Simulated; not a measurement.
# La on Al(110): change of the work function, part 3 of 5

Wanted: Δφ(θ) for La/Al(110), starting from the hollow site.

Plane-wave DFT, PBE, built-in PAW (the session's first sound run).

So far, work function, upper face (eV): step 2 (the clean slab) 3.99; step 3 (46 atoms, coverage 0.111 ML, cell 3x3) 2.86.

## 4. Adsorbate added, k-mesh 4×5×1, coverage 0.25 ML

System of this step: La/Al(110). The cell holds 21 atoms: 20 Al and 1 La. Cell: a = 8.100 Å, b = 5.728 Å, c = 26.024 Å, α = 90.0°, β = 90.0°, γ = 90.0°. Vacuum lies along c.

Another coverage, to see how the dipoles act on each other as their distance changes.

File input.yaml:

```yaml
crystal:
  lattice:
    - [8.1, 0.0, 0.0]
    - [0.0, 5.7275649276, 0.0]
    - [0.0, 0.0, 26.0241839411]
  atoms:
    - { symbol: Al, position: [0.0, 0.0, 0.3458321698] }
    - { symbol: Al, position: [0.25, 0.25, 0.4008537311] }
    - { symbol: Al, position: [0.0, 0.0, 0.4547506225] }
    - { symbol: Al, position: [0.25, 0.25, 0.5114680888] }
    - { symbol: Al, position: [0.0, 0.0, 0.5623454634] }
    - { symbol: Al, position: [0.0, 0.5, 0.3458321698] }
    - { symbol: Al, position: [0.25, 0.75, 0.4008537311] }
    - { symbol: Al, position: [0.0, 0.5, 0.4547506225] }
    - { symbol: Al, position: [0.25, 0.75, 0.5114680888] }
    - { symbol: Al, position: [0.0, 0.5, 0.5623454634] }
    - { symbol: Al, position: [0.5, 0.0, 0.3458321698] }
    - { symbol: Al, position: [0.75, 0.25, 0.4008537311] }
    - { symbol: Al, position: [0.5, 0.0, 0.4547506225] }
    - { symbol: Al, position: [0.75, 0.25, 0.5114680888] }
    - { symbol: Al, position: [0.5, 0.0, 0.5623454634] }
    - { symbol: Al, position: [0.5, 0.5, 0.3458321698] }
    - { symbol: Al, position: [0.75, 0.75, 0.4008537311] }
    - { symbol: Al, position: [0.5, 0.5, 0.4547506225] }
    - { symbol: Al, position: [0.75, 0.75, 0.5114680888] }
    - { symbol: Al, position: [0.5, 0.5, 0.5623454634] }
    - { symbol: La, position: [0.25, 0.25, 0.6541678302] }
kpoints:
  mp_grid: { grid: [4, 5, 1] }
hamiltonian:
  xc: pbe
scf:
  occupations: { method: fermi_dirac, width: 0.1 }
  convergence: { dr2_threshold: 1.0e-08 }
efield:
  axis: 3
  dipole_correction: true
  ramp_position: 0.97
  ramp_width: 0.06
relax:
  f_tol: 0.02
  max_steps: 60
  constraints: [{ sites: [0, 1, 5, 6, 10, 11, 15, 16] }]
output:
  bader: true
  dos: { projected: true, e_range: [-8, 4] }
  write_potential: true
  write_density: true
  volumetric_format: npy
  elf: true
```

Started as:

```sh
$ dft run input.yaml --threads 4 --pin off --max-ram 6144MiB --backend cpu --events-out ev --progress --plain --runs-dir out
```

Numbers of over 12 decimals in the logs are rounded to 6 here.

The program printed:

```text
La: projections on atomic orbitals take those of the free atom [Kr 4d10] 4f0 5s2 5p6 5d1 6s2, of charge +0.00 (hamiltonian.pseudopotentials.projection_atoms); the dataset's partial waves leave at most 1.9e-5 of an orbital's norm unspanned inside its sphere
[...]
Crystal: 21 atoms, lattice volume = 1207.347 Å³
Basis set: ecut = 420 eV, 23679 PW (Γ), exchange–correlation on 120×80×360 points (8 copies of the dense FFT grid, shifted against one another)
Bands: 57, of which v1, the nominal top of the filled ones, is band 36 counted from 1 (35 counted from 0)
Symmetry: 4 space group operations
[...]
k-points: 9 of 20
[...]
SCF iter   1: F=—  HF=-16994.496185 eV  |F-HF|=—  |Δ(HF+E_count)|=         —  Δρ=8.98e-3  dr2=1.16e1  ethr=1.77e-3  p=0.542 e·Å  D=8.12e-2 V/Å  ΔV_dip=-2.11 eV  dr2_dipole=4.59e0  V_vac-E_F(+/−)=1.94/4.06 eV  ⟨swp⟩=13.9  Hψ=3258  notcnv=0
[...]
SCF iter  12: F=-16994.274210 eV  HF=-16994.274210 eV  |F-HF|=8.62e-10  |Δ(HF+E_count)|=   7.58e-9  Δρ=2.50e-7  dr2=2.00e-9  ethr=1.41e-11  p=0.401 e·Å  D=6.00e-2 V/Å  ΔV_dip=-1.56 eV  dr2_dipole=1.37e-11  V_vac-E_F(+/−)=2.38/3.94 eV  ⟨swp⟩=14.0  Hψ=4493  notcnv=0
SCF 1 converged in 12 iterations: F = -16994.274210 eV  dr2 = 2.00e-9
[...]
relax step   1: F+E_penalty+E_count = -16994.27421003 eV  Δ(F+E_penalty+E_count) = +0.000e0 eV  max|allowed force component| = 2.216e0 eV/Å  Δτ_max = 0.0000 Å  (12 SCF iters, accepted)
[...]
SCF iter  10: F=-16994.742532 eV  HF=-16994.742532 eV  |F-HF|=8.19e-10  |Δ(HF+E_count)|=   1.46e-8  Δρ=1.81e-7  dr2=8.38e-10  ethr=3.19e-12  p=0.424 e·Å  D=6.36e-2 V/Å  ΔV_dip=-1.65 eV  dr2_dipole=1.43e-11  V_vac-E_F(+/−)=2.28/3.94 eV  ⟨swp⟩=11.2  Hψ=3754  notcnv=0
SCF 2 converged in 10 iterations: F = -16994.742532 eV  dr2 = 8.38e-10
[...]
relax step   2: F+E_penalty+E_count = -16994.74253159 eV  Δ(F+E_penalty+E_count) = -4.683e-1 eV  max|allowed force component| = 1.827e0 eV/Å  Δτ_max = 0.1979 Å  (10 SCF iters, accepted)
[...]
SCF iter   9: F=-16995.056611 eV  HF=-16995.056611 eV  |F-HF|=5.24e-9  |Δ(HF+E_count)|=   3.93e-8  Δρ=2.96e-7  dr2=2.78e-9  ethr=2.05e-12  p=0.439 e·Å  D=6.58e-2 V/Å  ΔV_dip=-1.71 eV  dr2_dipole=7.18e-11  V_vac-E_F(+/−)=2.22/3.93 eV  ⟨swp⟩=12.3  Hψ=3917  notcnv=0
SCF 3 converged in 9 iterations: F = -16995.056611 eV  dr2 = 2.78e-9
relax step   3: F+E_penalty+E_count = -16995.05661106 eV  Δ(F+E_penalty+E_count) = -3.141e-1 eV  max|allowed force component| = 1.010e0 eV/Å  Δτ_max = 0.1975 Å  (9 SCF iters, accepted)
[...]
relax step   4: F+E_penalty+E_count = -16995.17379305 eV  Δ(F+E_penalty+E_count) = -1.172e-1 eV  max|allowed force component| = 1.634e-1 eV/Å  Δτ_max = 0.1948 Å  (9 SCF iters, accepted)
[...]
relax step   5: F+E_penalty+E_count = -16995.20504269 eV  Δ(F+E_penalty+E_count) = -3.125e-2 eV  max|allowed force component| = 7.675e-2 eV/Å  Δτ_max = 0.1079 Å  (8 SCF iters, accepted)
[...]
relax step   6: F+E_penalty+E_count = -16995.21171895 eV  Δ(F+E_penalty+E_count) = -6.676e-3 eV  max|allowed force component| = 5.831e-2 eV/Å  Δτ_max = 0.0538 Å  (8 SCF iters, accepted)
SCF iter   1: F=—  HF=-16995.212969 eV  |F-HF|=—  |Δ(HF+E_count)|=         —  Δρ=2.09e-4  dr2=5.16e-3  ethr=9.38e-5  p=0.434 e·Å  D=6.51e-2 V/Å  ΔV_dip=-1.69 eV  dr2_dipole=8.90e-4  V_vac-E_F(+/−)=2.25/3.94 eV  ⟨swp⟩=2.2  Hψ=1093  notcnv=0
[...]
SCF iter   7: F=-16995.212944 eV  HF=-16995.212944 eV  |F-HF|=1.85e-9  |Δ(HF+E_count)|=   1.08e-8  Δρ=2.59e-7  dr2=2.22e-9  ethr=1.41e-11  p=0.435 e·Å  D=6.51e-2 V/Å  ΔV_dip=-1.69 eV  dr2_dipole=1.73e-10  V_vac-E_F(+/−)=2.25/3.94 eV  ⟨swp⟩=12.0  Hψ=3614  notcnv=0
SCF 7 converged in 7 iterations: F = -16995.212944 eV  dr2 = 2.22e-9
relax step   7: F+E_penalty+E_count = -16995.21294374 eV  Δ(F+E_penalty+E_count) = -1.225e-3 eV  max|allowed force component| = 1.359e-2 eV/Å  Δτ_max = 0.0135 Å  (7 SCF iters, accepted)
[...]
SCF converged after 7 iterations
Free energy (F): -16995.212944 eV
[...]
Internal energy: -16994.877911 eV  (E = F + TS)
E sigma→0 (E₀):  -16995.045427 eV
Entropy (-TS):   -0.335033 eV (-15.954 meV/atom)
Fermi energy:    0.414955 eV
Dipole field:    D = 0.065131 V/Å  (p = 0.434571 e·Å, saw-weighted, corrected)
Work function:   Φ+ = 2.2486 eV   Φ− = 3.9436 eV
[...]
--- Forces (eV/Å), atoms counted from 1 ---
  atom   1  Al     0.04320351     0.13064314     0.19609182
  atom   2  Al     0.00000000     0.00000000    -0.25018693
  atom   3  Al    -0.00690458    -0.00767339    -0.00678462
  atom   4  Al     0.00000000     0.00000000     0.01359191
  atom   5  Al     0.00169980    -0.00189640    -0.00176577
  atom   6  Al     0.04320351    -0.13064314     0.19609182
  atom   7  Al     0.00000000     0.00000000    -0.15356168
  atom   8  Al    -0.00690458     0.00767339    -0.00678462
  atom   9  Al     0.00000000     0.00000000     0.00584740
  atom  10  Al     0.00169980     0.00189640    -0.00176577
  atom  11  Al    -0.04320351     0.13064314     0.19609182
  atom  12  Al     0.00000000     0.00000000    -0.26295516
  atom  13  Al     0.00690458    -0.00767339    -0.00678462
  atom  14  Al     0.00000000     0.00000000    -0.00186863
  atom  15  Al    -0.00169980    -0.00189640    -0.00176577
  atom  16  Al    -0.04320351    -0.13064314     0.19609182
  atom  17  Al     0.00000000     0.00000000    -0.10858290
  atom  18  Al     0.00690458     0.00767339    -0.00678462
  atom  19  Al     0.00000000     0.00000000     0.00546457
  atom  20  Al    -0.00169980     0.00189640    -0.00176577
  atom  21  La     0.00000000     0.00000000     0.00205532
  max |Σ_I F_I| component: 3.04e-5 eV/Å
--- Band table (eV; the first three rows and the last of 9) ---
  k-point 0: bands = [... 32 lower, -0.5994, -0.4398, -0.2374, 0.0743, 0.5679, 0.6554, 0.7809, 0.9333, ... 17 higher]
  k-point 1: bands = [... 32 lower, -0.3712, -0.3532, 0.0053, 0.1189, 0.2982, 0.3467, 0.6240, 0.9042, ... 17 higher]
  k-point 2: bands = [... 32 lower, 0.0901, 0.3394, 0.5248, 0.6235, 0.7561, 0.7988, 0.9483, 1.0403, ... 17 higher]
  k-point 8: bands = [... 32 lower, -0.1014, 0.1277, 0.3284, 0.5172, 0.7871, 0.7944, 1.2784, 1.3075, ... 17 higher]
--- Relaxed structure (7 steps of the walk, 7 accepted, 0 SCFs on fresh bases) ---
  F+E_penalty+E_count = -16995.21294374 eV   max|allowed force component| = 1.359e-2 eV/Å
  atoms:
    - { symbol: Al, position: [0.0, 0.0, 0.3458321698] }
    - { symbol: Al, position: [0.25, 0.25, 0.4008537311] }
    - { symbol: Al, position: [0.00349745, -0.00196405, 0.454796] }
    - { symbol: Al, position: [0.25, 0.25, 0.509885] }
    - { symbol: Al, position: [-0.013371, -0.00162218, 0.563138] }
    - { symbol: Al, position: [0.0, 0.5, 0.3458321698] }
    - { symbol: Al, position: [0.25, 0.75, 0.4008537311] }
    - { symbol: Al, position: [0.00349745, 0.501964, 0.454796] }
    - { symbol: Al, position: [0.25, 0.75, 0.518551] }
    - { symbol: Al, position: [-0.013371, 0.501622, 0.563138] }
    - { symbol: Al, position: [0.5, 0.0, 0.3458321698] }
    - { symbol: Al, position: [0.75, 0.25, 0.4008537311] }
    - { symbol: Al, position: [0.496503, -0.00196405, 0.454796] }
    - { symbol: Al, position: [0.75, 0.25, 0.507558] }
    - { symbol: Al, position: [0.513371, -0.00162218, 0.563138] }
    - { symbol: Al, position: [0.5, 0.5, 0.3458321698] }
    - { symbol: Al, position: [0.75, 0.75, 0.4008537311] }
    - { symbol: Al, position: [0.496503, 0.501964, 0.454796] }
    - { symbol: Al, position: [0.75, 0.75, 0.510425] }
    - { symbol: Al, position: [0.513371, 0.501622, 0.563138] }
    - { symbol: La, position: [0.25, 0.25, 0.627327] }
--- Bader charges: 21 sites ---
  site symbol  charge [e]  shift [e]
     0     Al      0.0428     0.0000
     1     Al      0.0311     0.0000
     2     Al     -0.0899     0.0002
     3     Al     -0.0453     0.0000
     4     Al     -0.1515     0.0002
     5     Al      0.0428     0.0000
     6     Al     -0.0177     0.0000
     7     Al     -0.0899     0.0002
     8     Al      0.0089     0.0001
     9     Al     -0.1515     0.0002
    10     Al      0.0428     0.0000
    11     Al     -0.0512     0.0000
    12     Al     -0.0899     0.0002
    13     Al     -0.0697     0.0001
    14     Al     -0.1515     0.0002
    15     Al      0.0428     0.0000
    16     Al      0.0219     0.0000
    17     Al     -0.0899     0.0002
    18     Al      0.0517     0.0002
    19     Al     -0.1515     0.0002
    20     La      0.8647     0.0000
  estimated error of the sums over rays = 5.2e-4 e
```

Elapsed: 2.9 min, on 4 threads of Arm Neoverse V1, shared host; peak memory 2 GiB.

Relaxation path:

```tsv
step	energy less that of the first step (eV)	largest force component (eV/Å)
1	0.0000	2.2158
2	-0.4683	1.8272
3	-0.7824	1.0097
4	-0.8996	0.1634
5	-0.9308	0.0767
6	-0.9375	0.0583
7	-0.9387	0.0136
```

Forces are held to the 4 operations that the run works with; a distortion that breaks them can't arise in this run.

The atoms that moved most (Å):

```tsv
atom	dx	dy	dz	length
La21	0.000	0.000	-0.699	0.699
Al9	0.000	0.000	0.184	0.184
Al10	-0.108	0.009	0.021	0.111
Al5	-0.108	-0.009	0.021	0.111
Al20	0.108	0.009	0.021	0.111
Al15	0.108	-0.009	0.021	0.111
Al14	0.000	0.000	-0.102	0.102
Al4	0.000	0.000	-0.041	0.041
```

Final coordinates:

```cif
data_structure
_symmetry_space_group_name_H-M 'P 1'
_symmetry_Int_Tables_number 1
_cell_length_a 8.1000
_cell_length_b 5.7276
_cell_length_c 26.0242
_cell_angle_alpha 90.000
_cell_angle_beta 90.000
_cell_angle_gamma 90.000
_cell_volume 1207.35
loop_
_atom_site_label
_atom_site_type_symbol
_atom_site_fract_x
_atom_site_fract_y
_atom_site_fract_z
_atom_site_occupancy
Al1 Al 0.00000 0.00000 0.34583 1
Al2 Al 0.25000 0.25000 0.40085 1
Al3 Al 0.00350 0.99804 0.45480 1
Al4 Al 0.25000 0.25000 0.50988 1
Al5 Al 0.98663 0.99838 0.56314 1
Al6 Al 0.00000 0.50000 0.34583 1
Al7 Al 0.25000 0.75000 0.40085 1
Al8 Al 0.00350 0.50196 0.45480 1
Al9 Al 0.25000 0.75000 0.51855 1
Al10 Al 0.98663 0.50162 0.56314 1
Al11 Al 0.50000 0.00000 0.34583 1
Al12 Al 0.75000 0.25000 0.40085 1
Al13 Al 0.49650 0.99804 0.45480 1
Al14 Al 0.75000 0.25000 0.50756 1
Al15 Al 0.51337 0.99838 0.56314 1
Al16 Al 0.50000 0.50000 0.34583 1
Al17 Al 0.75000 0.75000 0.40085 1
Al18 Al 0.49650 0.50196 0.45480 1
Al19 Al 0.75000 0.75000 0.51042 1
Al20 Al 0.51337 0.50162 0.56314 1
La21 La 0.25000 0.25000 0.62733 1
```

Numbers from this step:

- energy at zero smearing: -16995.0454 eV
- work function, upper face: 2.249 eV
- work function, lower face: 3.944 eV
- dipole along the normal: 0.4346 e·Å
- step between the vacuum levels: -1.695 eV

The density of states has structure finer than the step of the table below, so its rows give means over 0.25 eV, whole bins alone (the curve runs from -8 to 1.62 eV). Peaks (eV: height): -2.860: 27.3, -1.500: 26.7, -1.230: 20.1, 0.750: 24.4, 1.230: 103.

Table of density of states by energy, zero at the Fermi level; means over each step:

```tsv
energy (eV)	density of states (states/eV a cell)
-7.75	5.44
-7.50	3.26
-7.25	4.11
-7.00	3.91
-6.75	3.72
-6.50	4.87
-6.25	5.99
-6.00	6.09
-5.75	4.71
-5.50	7.55
-5.25	7.35
-5.00	5.33
-4.75	4.95
-4.50	6.62
-4.25	7.05
-4.00	5.99
-3.75	7.34
-3.50	7.81
-3.25	8.46
-3.00	4.48
-2.75	10.0
-2.50	10.1
-2.25	12.6
-2.00	8.99
-1.75	5.45
-1.50	10.6
-1.25	11.2
-1.00	10.5
-0.75	8.61
-0.50	6.66
-0.25	9.73
0.00	10.0
0.25	14.1
0.50	15.2
0.75	17.5
1.00	18.5
1.25	54.8
```

Projected DOS per atom over height of the atomic layer and energy from the Fermi level. Layers: Al4 Al4 Al4 Al4 Al4 La from below.

Values in states/eV, 22 rows by 6 columns, each cell a mean:
```
 0.7  0.4  0.4  0.4  0.4 25.5
 0.6  0.4  0.4  0.4  0.4 10.2
 0.7  0.5  0.5  0.5  0.7  2.7
 0.6  0.4  0.4  0.4  0.6  2.1
 0.4  0.2  0.3  0.2  0.4  1.4
 0.4  0.4  0.3  0.4  0.5  0.9
 0.5  0.4  0.4  0.4  0.5  1.0
 0.4  0.3  0.3  0.3  0.4  0.6
 0.6  0.5  0.5  0.4  0.6  0.5
 0.5  0.5  0.4  0.4  0.5  0.4
 0.3  0.3  0.2  0.2  0.3  0.2
 0.5  0.4  0.3  0.3  0.5  0.4
 0.3  0.4  0.4  0.4  0.3  0.2
 0.3  0.4  0.3  0.4  0.3  0.2
 0.3  0.3  0.2  0.3  0.3  0.1
 0.3  0.3  0.4  0.3  0.3  0.1
 0.3  0.4  0.3  0.4  0.3  0.1
 0.3  0.4  0.3  0.3  0.3  0.1
 0.2  0.3  0.2  0.3  0.2  0.1
 0.1  0.2  0.2  0.2  0.2  0.0
 0.1  0.2  0.2  0.2  0.1  0.0
 0.2  0.3  0.3  0.3  0.2  0.1
```
Columns: height of the atomic layer (Å) from 9 to 16.3 (not evenly spaced); rows upwards: energy from the Fermi level (eV) from -7.96 to 1.54.

ELF in the ca plane at fractional y = 0.250, with atoms of Al and La within 0.2 Å of it. It is the smooth field of the valence electrons, not physical close to the nuclei.

Ten even steps from '0' (0.00) to '9' (0.85), each cell a mean:
```
57998753334565433356887642100000000000000000
46788765455666555567776532100000000000000000
24566776666666666777654321000000000000000000
11235775236777632577532110000000000000000000
00124651114787401156421000000000000000000000
00124641213787312146421000000000000000000000
01134672015777510376421100000000000000000000
12456776557767655787543211000000000000000000
35677766556666655667765432100000000000000000
57898754345565543456787642100000000000000000
68999743234565432346887531000000000000000000
57998753334666532346775311000000000000000000
46788765455666554456642222210000000000000000
24566677666667765676422578741000000000000000
11235675236777632487326889984100000000000000
00124651103777401167348723995100000000000000
00123641212777412157349602896200000000000000
01134663115777621277337867985100000000000000
23455676556767754677424789962000000000000000
35677766566666655566532345421000000000000000
57898754345666543356664211000000000000000000
68999743234566432246786421000000000000000000
```
Columns run along c (16.0 Å, from fractional 0.29 to 0.90 of the cell), rows up along a (8.1 Å). Atoms in or near the plane, at fractional coordinates: Al at (0.40, 0.25), Al at (0.51, 0.25), Al at (0.40, 0.75), Al at (0.51, 0.75), La at (0.63, 0.25).

Valence density in the ca plane at fractional y = 0.250, with atoms of Al and La within 0.2 Å of it. It is the smooth field of the valence electrons, not physical close to the nuclei.

Values in e/Å³, 12 rows by 16 columns, each cell a mean:
```
0.1 0.2 0.2 0.1 0.2 0.2 0.2 0.2 0.1 0.0 0.0 0.0 0.0 0.0 0.0 0.0
0.0 0.1 0.2 0.2 0.2 0.2 0.2 0.1 0.0 0.0 0.0 0.0 0.0 0.0 0.0 0.0
0.0 0.1 0.1 0.1 0.2 0.1 0.1 0.1 0.0 0.0 0.0 0.0 0.0 0.0 0.0 0.0
0.0 0.1 0.2 0.1 0.2 0.2 0.2 0.1 0.0 0.0 0.0 0.0 0.0 0.0 0.0 0.0
0.0 0.1 0.2 0.2 0.2 0.2 0.2 0.1 0.1 0.0 0.0 0.0 0.0 0.0 0.0 0.0
0.1 0.2 0.2 0.1 0.2 0.1 0.1 0.2 0.1 0.0 0.0 0.0 0.0 0.0 0.0 0.0
0.1 0.2 0.2 0.1 0.2 0.2 0.1 0.2 0.2 0.1 0.0 0.0 0.0 0.0 0.0 0.0
0.0 0.1 0.2 0.2 0.2 0.2 0.2 0.2 0.7 0.7 0.1 0.0 0.0 0.0 0.0 0.0
0.0 0.1 0.1 0.1 0.2 0.1 0.2 0.3 1.4 1.4 0.2 0.0 0.0 0.0 0.0 0.0
0.0 0.1 0.2 0.1 0.2 0.2 0.2 0.2 1.3 1.3 0.2 0.0 0.0 0.0 0.0 0.0
0.0 0.1 0.2 0.2 0.2 0.2 0.2 0.2 0.4 0.4 0.0 0.0 0.0 0.0 0.0 0.0
0.1 0.2 0.2 0.1 0.2 0.1 0.1 0.2 0.1 0.0 0.0 0.0 0.0 0.0 0.0 0.0
```
Columns run along c (16.0 Å, from fractional 0.29 to 0.90 of the cell), rows up along a (8.1 Å). Atoms in or near the plane, at fractional coordinates: Al at (0.40, 0.25), Al at (0.51, 0.25), Al at (0.40, 0.75), Al at (0.51, 0.75), La at (0.63, 0.25).

Electrostatic potential energy in the ca plane at fractional y = 0.250, with atoms of Al and La within 0.2 Å of it. With pseudopotentials it is smooth inside the atoms' cores, unlike the true potential.

Values in eV, 12 rows by 16 columns, each cell a mean:
```
  3   1   1   1   0   1   1   1   3   3   3   3   3   3   3   3
  4   2  -5  -8   0  -7  -6   2   4   4   4   3   3   3   3   3
  4   2 -12 -12  -4 -12 -12   2   4   4   4   3   3   3   3   3
  4   2 -11 -14  -3 -13 -12   2   4   4   4   3   3   3   3   3
  3   2  -2  -4   1  -3  -2   2   4   4   4   3   3   3   3   3
  3   0   1   2   0   2   1   0   3   3   3   3   3   3   3   3
  3   1   1   1   0   1   1   1   0  -1   1   2   3   3   3   3
  4   2  -5  -8   0  -7  -6   0 -13 -14  -2   2   3   3   3   3
  4   2 -12 -12  -4 -12 -12  -4 -18 -18  -5   1   3   3   3   3
  4   2 -11 -14  -3 -13 -12  -3 -18 -18  -5   1   3   3   3   3
  4   2  -2  -4   1  -3  -2   1  -8 -10  -1   2   3   3   3   3
  3   0   1   2   0   2   2   1   1   1   2   3   3   3   3   3
```
Columns run along c (16.0 Å, from fractional 0.29 to 0.90 of the cell; values clipped at the 3rd and 97th percentile), rows up along a (8.1 Å). Atoms in or near the plane, at fractional coordinates: Al at (0.40, 0.25), Al at (0.51, 0.25), Al at (0.40, 0.75), Al at (0.51, 0.75), La at (0.63, 0.25).

The relaxation took 7 steps and lowered the energy by 0.94 eV; the largest force on the free atoms ends at 0.014 eV/Å.

By hand: a sheet of dipoles makes a step −p/(ε₀A) in the electron's potential. With e/ε₀ = 180.95 V·Å, p = 0.4346 e·Å and A = 46.39 Å², that is −180.95 × (0.4346) / 46.39 = -1.695 eV, and the two vacuum levels of the run differ by -1.695 eV.

The covered face has 2.25 eV, -1.75 eV against the clean one; the bare back face has moved by -0.05 eV, a measure of how thin the slab is.

## 5. The covered slab, k-mesh 4×5×1, coverage 0.5 ML

System of this step: La/Al(110). The cell holds 22 atoms: 20 Al and 2 La. Cell: a = 8.100 Å, b = 5.728 Å, c = 26.024 Å, α = 90.0°, β = 90.0°, γ = 90.0°. Vacuum lies along c.

Another coverage, to see how the dipoles act on each other as their distance changes.

input.yaml, as its differences from that of step 4:

```diff
@@ -27,2 +27,3 @@
     - { symbol: La, position: [0.25, 0.25, 0.6541678302] }
+    - { symbol: La, position: [0.75, 0.75, 0.6541678302] }
 kpoints:
@@ -49,2 +50 @@
   volumetric_format: npy
-  elf: true
```

The program printed:

```text
[...]
Crystal: 22 atoms, lattice volume = 1207.347 Å³
Basis set: ecut = 420 eV, 23679 PW (Γ), exchange–correlation on 120×80×360 points (8 copies of the dense FFT grid, shifted against one another)
Bands: 63, of which v1, the nominal top of the filled ones, is band 41 counted from 1 (40 counted from 0)
Symmetry: 8 space group operations
[...]
2     Al     -0.1249     0.0005
     3     Al      0.0326     0.0000
     4     Al     -0.3127     0.0006
     5     Al      0.0519     0.0001
     6     Al     -0.0517     0.0000
     7     Al     -0.1249     0.0005
[...]
18     Al      0.0327     0.0000
    19     Al     -0.3127     0.0006
    20     La      0.8111     0.0000
    21     La      0.8111     0.0000
  estimated error of the sums over rays = 4.7e-4 e
[key lines of the parts left out:]
SCF converged after 6 iterations
Free energy (F): -23245.942953 eV
Fermi energy:    0.831852 eV
Dipole field:    D = 0.055909 V/Å  (p = 0.373040 e·Å, saw-weighted, corrected)
Work function:   Φ+ = 2.4408 eV   Φ− = 3.8958 eV
```

It took 3.5 min on 4 threads; peak memory 2.7 GiB.

Relaxation path:

```tsv
step	energy less that of the first step (eV)	largest force component (eV/Å)
1	0.0000	1.6418
2	-0.7103	1.2328
3	-1.0975	0.4593
4	-1.1715	0.1998
5	-1.1828	0.0727
6	-1.1855	0.0176
```

Forces are held to the 8 operations that the run works with; a distortion that breaks them can't arise in this run.

The atoms that moved most (Å):

```tsv
atom	dx	dy	dz	length
La21	0.000	0.000	-0.590	0.590
La22	0.000	0.000	-0.590	0.590
Al5	0.000	0.000	-0.029	0.029
Al10	0.000	0.000	-0.029	0.029
Al15	0.000	0.000	-0.029	0.029
Al20	0.000	0.000	-0.029	0.029
Al9	0.000	0.000	-0.024	0.024
Al14	0.000	0.000	-0.024	0.024
```

The relaxation took 6 steps and lowered the energy by 1.2 eV; the largest force on the free atoms ends at 0.018 eV/Å.

The covered face has 2.44 eV, -1.55 eV against the clean one; the bare back face has moved by -0.10 eV, a measure of how thin the slab is.

[end of part 3 of 5]

[Logs are printed without paths, hosts, clocks, repeated set-up lines and the standing remarks that a program may print on its own settings, such as how far it seeks lower states.]

[Hosts, paths, dates, database ids (printed as entryN), source tags and the programs' standing remarks are cut or masked in the printed files.]

[Maps of the electrostatic potential energy from the program leave out the sawtooth potential of an applied field or a dipole correction, so their vacuum need not be flat; planar profiles and work functions include it.]

[The density of states shown here was stored with 400 of the rows of the run's finer table, so its peaks can read low, often by over a quarter, or be missed, and its means over a window can be off by a tenth or more.]
